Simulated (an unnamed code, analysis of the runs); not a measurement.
# Scatterers in a linear Sn chain, part 3 of 3

Which defect blocks the current most, and in which spin?

unnamed code; DFT PBEsol, plane waves, PAW; relaxation of a chain's period (the session's first sound run).

So far, conductance of the junction (G₀): step 5 (transmission between the leads, 12 atoms, defect one Sn replaced by Ag) 1.30; step 8 (the open system, 12 atoms, defect one Sn replaced by Be) 1.70.

**11. Transmission, 13 atoms, defect H placed at the side, bridge site**

This step: DFT PBEsol, plane waves, PAW; transmission of a junction in a chain (unnamed code).

File input.yaml:

```yaml
crystal:
  lattice:
    - [7.5, 0.0, 0.0]
    - [0.0, 7.5, 0.0]
    - [0.0, 0.0, 32.3459294596]
  atoms:
    - { symbol: Sn, position: [0.5, 0.5, 0.0] }
    - { symbol: Sn, position: [0.5, 0.5, 0.083333333] }
    - { symbol: Sn, position: [0.5, 0.5, 0.166666667] }
    - { symbol: Sn, position: [0.5, 0.5, 0.25] }
    - { symbol: Sn, position: [0.5, 0.5583816423, 0.3373080507] }
    - { symbol: Sn, position: [0.5, 0.5903321007, 0.4226319205] }
    - { symbol: Sn, position: [0.5, 0.4406062519, 0.5074577517] }
    - { symbol: Sn, position: [0.5, 0.448819826, 0.5935677283] }
    - { symbol: Sn, position: [0.5, 0.64811882, 0.6714059311] }
    - { symbol: Sn, position: [0.5, 0.5, 0.75] }
    - { symbol: Sn, position: [0.5, 0.5, 0.833333333] }
    - { symbol: Sn, position: [0.5, 0.5, 0.916666667] }
    - { symbol: H, position: [0.5, 0.6349035532, 0.5500869609] }
kpoints:
  mp_grid: { grid: [1, 1, 4] }
scf:
  occupations: { method: fermi_dirac, width: 0.05 }
hamiltonian:
  xc: pbesol
output:
  transmission:
    e_range: [-2, 2]
    de: 0.035
    kmesh: [1, 1]
    reduced_basis: true
    leads: [[11, 0]]
  dos: { projected: true, e_range: [-4, 3] }
  write_potential: true
  write_density: true
  volumetric_format: npy
```

Command:

```console
$ dft run input.yaml --threads 4 --pin off --max-ram 8192MiB --backend cpu --events-out ev --progress --plain --runs-dir out
```

Wall time 47 s (4 threads of AMD EPYC 7B13 (Zen 3), shared host); peak memory 2.4 GiB; 2.8 min of CPU time.

This step gave:

| Quantity | Value |
| --- | --- |
| energy at zero smearing | -71394.3483 eV |
| transmission at the energy nearest the Fermi level, one spin | 2.045 |
| step of the lead's Hamiltonian | 5.4 meV |
| conductance of the junction | 2.042 G₀ |

The transmission, one spin by energy, zero at the Fermi level:

```
energy (eV)  transmission, one spin
     -2.000                   0.400
     -1.895                   0.475
     -1.790                   0.562
     -1.685                   0.655
     -1.615                   0.717
     -1.510                   0.796
     -1.405                   0.842
     -1.370                   0.847
     -1.300                   0.840
     -1.195                   0.790
     -1.090                   0.704
     -0.985                   0.594
     -0.915                   0.506
     -0.810                    1.03
     -0.705                    1.49
     -0.600                    1.60
     -0.495                    1.69
     -0.390                    1.80
     -0.285                    1.90
     -0.215                    1.96
     -0.110                    2.02
     -0.005                    2.05
      0.100                    2.03
      0.205                    1.99
      0.310                    1.94
      0.415                    1.89
      0.485                    1.87
      0.590                    1.86
      0.695                    1.87
      0.800                    1.92
      0.905                    2.00
      1.010                    2.11
      1.115                    2.24
      1.185                    2.32
      1.290                    2.41
      1.395                    2.45
      1.500                    2.42
      1.605                    2.34
      1.710                    2.25
      1.815                    2.15
      1.885                    2.10
```

Open channels of the lead, one spin against energy, zero at the Fermi level:

energy (eV), open channels of the lead, one spin and a bar from the least value:
```
    -2.00       1.00 
    -1.90       1.00 
    -1.79       1.00 
    -1.69       1.00 
    -1.58       1.00 
    -1.48       1.00 
    -1.37       1.00 
    -1.23       1.00 
    -1.12       1.00 
    -1.02       1.00 
    -0.92       1.00 
    -0.81       3.00 ##############################
    -0.70       3.00 ##############################
    -0.60       3.00 ##############################
    -0.49       3.00 ##############################
    -0.39       3.00 ##############################
    -0.28       3.00 ##############################
    -0.18       3.00 ##############################
    -0.07       3.00 ##############################
    -0.01       3.00 ##############################
     0.07       3.00 ##############################
     0.17       3.00 ##############################
     0.28       3.00 ##############################
     0.38       3.00 ##############################
     0.48       3.00 ##############################
     0.59       3.00 ##############################
     0.69       3.00 ##############################
     0.80       3.00 ##############################
     0.91       3.00 ##############################
     1.01       3.00 ##############################
     1.11       3.00 ##############################
     1.22       3.00 ##############################
     1.36       3.00 ##############################
     1.47       3.00 ##############################
     1.57       3.00 ##############################
     1.68       3.00 ##############################
     1.78       3.00 ##############################
     1.89       3.00 ##############################
     1.99       3.00 ##############################
```

Projected DOS an atom over height of the atomic layer and energy from the Fermi level. Layers: Sn Sn Sn Sn Sn Sn Sn H Sn Sn Sn Sn Sn (hydrogen named only where alone); broadened by a Gaussian of 0.15 eV, since few k-points sample the long cell.

Ten even steps from '0' (0.01 states/eV) to '9' (2.39 states/eV), each cell a mean:
```
3232434042322
3142433043423
3333234035233
2425243024424
3424242024333
4344462026343
5453683035544
5546974034565
7799765056688
8876333056677
1111011012211
0000011012100
0000011011100
0000000000000
0001000000000
1111111011111
0000000000000
0000003330000
0000004440000
0000000010000
1111110001111
0000000000000
```
Columns: height of the atomic layer (Å) from 0 to 29.7 (not evenly spaced); rows upwards: energy from the Fermi level (eV) from -3.98 to 1.47.

The conductance is 2.04 G₀, with 3 channels a spin open in the lead. The lead's Hamiltonian steps by 5.4 meV, which the program lets pass, though it counts in the error estimate.

**12. Conductance and thermopower from T(E), 13 atoms**

This step: Landauer integrals over the computed T(E), interpolated linearly between its energies (analysis of the runs above).

Numbers from this step:

* conductance at 300 K, interpolated from T(E): 2.041 G₀
* thermopower at 300 K: -0.08554 μV/K
* Lorenz number over L0: 0.9937

T(E) held rigid; rough near sharp steps of T(E). Conductance at 300 K against shift of the leads' level:

```
shift of the leads' level (eV)  conductance at 300 K (G₀)
                         -1.65                      0.686
                         -1.55                      0.766
                         -1.40                      0.838
                         -1.30                      0.835
                         -1.20                      0.790
                         -1.10                      0.711
                         -0.95                      0.577
                         -0.85                      0.812
                         -0.75                       1.30
                         -0.65                       1.55
                         -0.50                       1.69
                         -0.40                       1.79
                         -0.30                       1.88
                         -0.15                       2.00
                         -0.05                       2.04
                          0.05                       2.04
                          0.15                       2.01
                          0.30                       1.94
                          0.40                       1.90
                          0.50                       1.87
                          0.65                       1.86
                          0.75                       1.90
                          0.85                       1.96
                          0.95                       2.05
                          1.10                       2.22
                          1.20                       2.33
                          1.30                       2.41
                          1.40                       2.44
                          1.55                       2.39
                          1.65                       2.30
```

T(E) held rigid; rough near sharp steps of T(E). Thermopower at 300 K against shift of the leads' level:

shift of the leads' level (eV), thermopower at 300 K (μV/K) and a bar from the least value:
```
     -1.6       -8.1 ##################
     -1.4       -1.7 ######################
     -1.2        5.9 ###########################
     -1.0       10.0 ##############################
     -0.8      -33.4 
     -0.6       -4.3 ####################
     -0.4       -4.1 ####################
     -0.2       -2.6 #####################
      0.0       -0.1 #######################
      0.2        1.6 ########################
      0.4        1.5 ########################
      0.6       -0.1 #######################
      0.8       -2.4 #####################
      1.0       -3.9 ####################
      1.2       -3.1 #####################
      1.4       -0.1 #######################
      1.6        2.7 #########################
```

The two levels move by half the bias each and T(E) is held rigid. Current from the zero-bias T(E) against bias:

```csv
bias (V),current from the zero-bias T(E) (μA)
0.000,0
0.100,15.8
0.200,31.5
0.300,47.2
0.400,62.6
0.500,77.8
0.600,92.8
0.700,107
0.800,122
0.900,136
1.000,150
1.100,164
1.200,177
1.300,190
1.400,203
1.500,216
1.600,228
1.700,239
1.800,250
1.900,260
2.000,270
```

The thermopower is -0.0855 μV/K. The Lorenz ratio is 0.99, where the Wiedemann-Franz law gives 1. Moving the level by up to 0.1 eV either way gives -1.4 to 0.96 μV/K.

**13. A varied input**

This step: DFT PBEsol, plane waves, PAW; transmission of a junction in a chain; changed: output.transmission.e_range = [1, -1], scf.max_iter = 60 (unnamed code).

System of this step: linear Sn chain, one Sn replaced by Ag. The cell holds 12 atoms: 11 Sn and 1 Ag. Cell: a = 7.500 Å, b = 7.500 Å, c = 32.454 Å, α = 90.0°, β = 90.0°, γ = 90.0°. Regions: held atoms, 7 atoms (7 Sn); free atoms, 5 atoms (4 Sn and 1 Ag). Vacuum lies along a and b. The structure's axis is c.

The input of the transmission run (one Sn replaced by Ag) is made doubtful on purpose. The ELF is not written this time.

File input.yaml:

```yaml
crystal:
  lattice:
    - [7.5, 0.0, 0.0]
    - [0.0, 7.5, 0.0]
    - [0.0, 0.0, 32.4539294596]
  atoms:
    - { symbol: Sn, position: [0.5, 0.5, 0.0] }
    - { symbol: Sn, position: [0.5, 0.5, 0.083056017] }
    - { symbol: Sn, position: [0.5, 0.5, 0.166112034] }
    - { symbol: Sn, position: [0.5, 0.5, 0.249168051] }
    - { symbol: Sn, position: [0.5, 0.5, 0.3356414445] }
    - { symbol: Sn, position: [0.5, 0.5, 0.4175643893] }
    - { symbol: Ag, position: [0.5, 0.5, 0.5] }
    - { symbol: Sn, position: [0.5, 0.5, 0.5824356107] }
    - { symbol: Sn, position: [0.5, 0.5, 0.6643585555] }
    - { symbol: Sn, position: [0.5, 0.5, 0.750831949] }
    - { symbol: Sn, position: [0.5, 0.5, 0.833887966] }
    - { symbol: Sn, position: [0.5, 0.5, 0.916943983] }
kpoints:
  mp_grid: { grid: [1, 1, 4] }
scf:
  occupations: { method: fermi_dirac, width: 0.05 }
  max_iter: 60
hamiltonian:
  xc: pbesol
output:
  transmission:
    e_range: [1, -1]
    de: 0.035
    kmesh: [1, 1]
    reduced_basis: true
    leads: [[11, 0]]
  dos: { projected: true, e_range: [-4, 3] }
  write_potential: true
  write_density: true
  volumetric_format: npy
```

Elapsed: 0.12 s, on 4 threads; peak memory 0.11 GiB.

The program refused the input before any cycle.

The program's message: “Error: invalid value for `output.transmission.e_range`: [1, -1] eV must be finite with min < max”

The change that led to it: output.transmission.e_range = [1, -1].

**14. What came out**

| Property | Result |
| --- | --- |
| conductance of the perfect wire | 3.00 G₀ |
| conductance, one Sn replaced by Ag | 1.30 G₀ |
| thermopower, one Sn replaced by Ag | 7.01 μV/K |
| conductance, one Sn replaced by Be | 1.70 G₀ |
| thermopower, one Sn replaced by Be | 3.81 μV/K |
| conductance, H placed at the side, bridge site | 2.04 G₀ |
| thermopower, H placed at the side, bridge site | -0.0855 μV/K |

In words: The lowest conductance comes with one Sn replaced by Ag (1.30 G₀) and the highest with H placed at the side, bridge site (2.04 G₀). With one Sn replaced by Ag, 43 % of the conductance of that run's own lead (3.00 G₀) is left. With one Sn replaced by Be, 57 % of the conductance of that run's own lead (3.00 G₀) is left. With H placed at the side, bridge site, 68 % of the conductance of that run's own lead (3.00 G₀) is left. Transport is coherent and elastic here: the atoms are frozen, so scattering by vibrations plays no part. With H placed at the side, bridge site several atoms of the wire itself moved far in the relaxation, so the changed stretch between the held leads may scatter as well as the defect. Adsorbates are named by the site where they were placed; the distances after each relaxation show where they ended. The free region is short: held atoms still bear up to 0.8 eV/Å after a relaxation. In 1 run the program finds the step of the lead's Hamiltonian too large, so longer leads may change the transmission. A cell with an odd number of electrons ran without spin; a level of the scatterer near the Fermi level could split if spin were allowed. The lead's cell of one atom keeps the chain straight and evenly spaced; a zigzag or dimerised form may lie lower.

[Logs are printed without paths, hosts, clocks, repeated set-up lines and the standing remarks that a program may print on its own settings, such as how far it seeks lower states.]

[Hosts, paths, dates, database ids (printed as entryN), source tags and the programs' standing remarks are cut or masked in the printed files.]
